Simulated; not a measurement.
```json
{"subject": "NbNiAg in the AlB2 type: phonon-mediated transition temperature", "lattice_ang": [[4.4323, -0.0, -0.0], [-2.2162, 3.8385, 0.0], [-0.0, -0.0, 2.696]], "atoms": [["Nb", 0.0, 0.0, 0.0], ["Ag", 0.3333, 0.6667, 0.5], ["Ni", 0.6667, 0.3333, 0.5]], "method": "DFT PBE, scalar-relativistic, plane waves, PAW; PAW set soft_1", "program": "unnamed code", "settings_of_one_run": "cutoff 420 eV, 6×6×9 k-mesh, Methfessel-Paxton occupations, smearing width 0.2 eV, 12×12×20 scattering mesh, 3×3×3 q-mesh, PAW set soft 1", "cost": "8 runs, 27 min in all on 4 threads of Arm Neoverse V2, shared host (the runs of this entry)", "notes": "The structure was built from a prototype and need not be the compound’s stable phase. This run has no spin polarisation, although Ni can carry a moment. The program’s warnings: eigensolver not converged and phonon interpolation lacks quadrupole term. The resistivity is not converged: the component that moves most changes by 18 % between the two finest meshes at 300 K. The structure is a hand-built model. By the run’s own test λ is not converged in the fine mesh: it moves by 8 % between the two finest, and by up to 71 % in the other runs. The run’s transport test calls it not converged in the mesh; ρ(300 K) moves by 18 % in the component that moves most. These meshes are coarse. The compound is a prototype filled by a generator; whether it can be made, and whether it orders so, was not tested. μ* is a typed number, phonons are harmonic, and spin fluctuations are left out; at μ* = 0.13 McMillan’s formula turns 1 % in λ into about 1.9 % in Tc.", "results": {"meshes": "q 3×3×3, k 6×6×9, scattering 12×12×20", "coupling_constant_lambda": "0.930", "log_mean_phonon_energy_omega_log": "11.1 meV", "allen_dynes_tc_at_mu_star_0p1": "8.44 K", "allen_dynes_tc_at_mu_star_0p13": "7.07 K", "anisotropic_eliashberg_tc_at_mu_star_0p1": "9.01 K", "anisotropic_eliashberg_tc_at_mu_star_0p13": "7.56 K"}}
```

[Logs are printed without paths, hosts, clocks, repeated set-up lines and the standing remarks that a program may print on its own settings, such as how far it seeks lower states.]

[Hosts, paths, dates, database ids (printed as entryN), source tags and the programs' standing remarks are cut or masked in the printed files.]
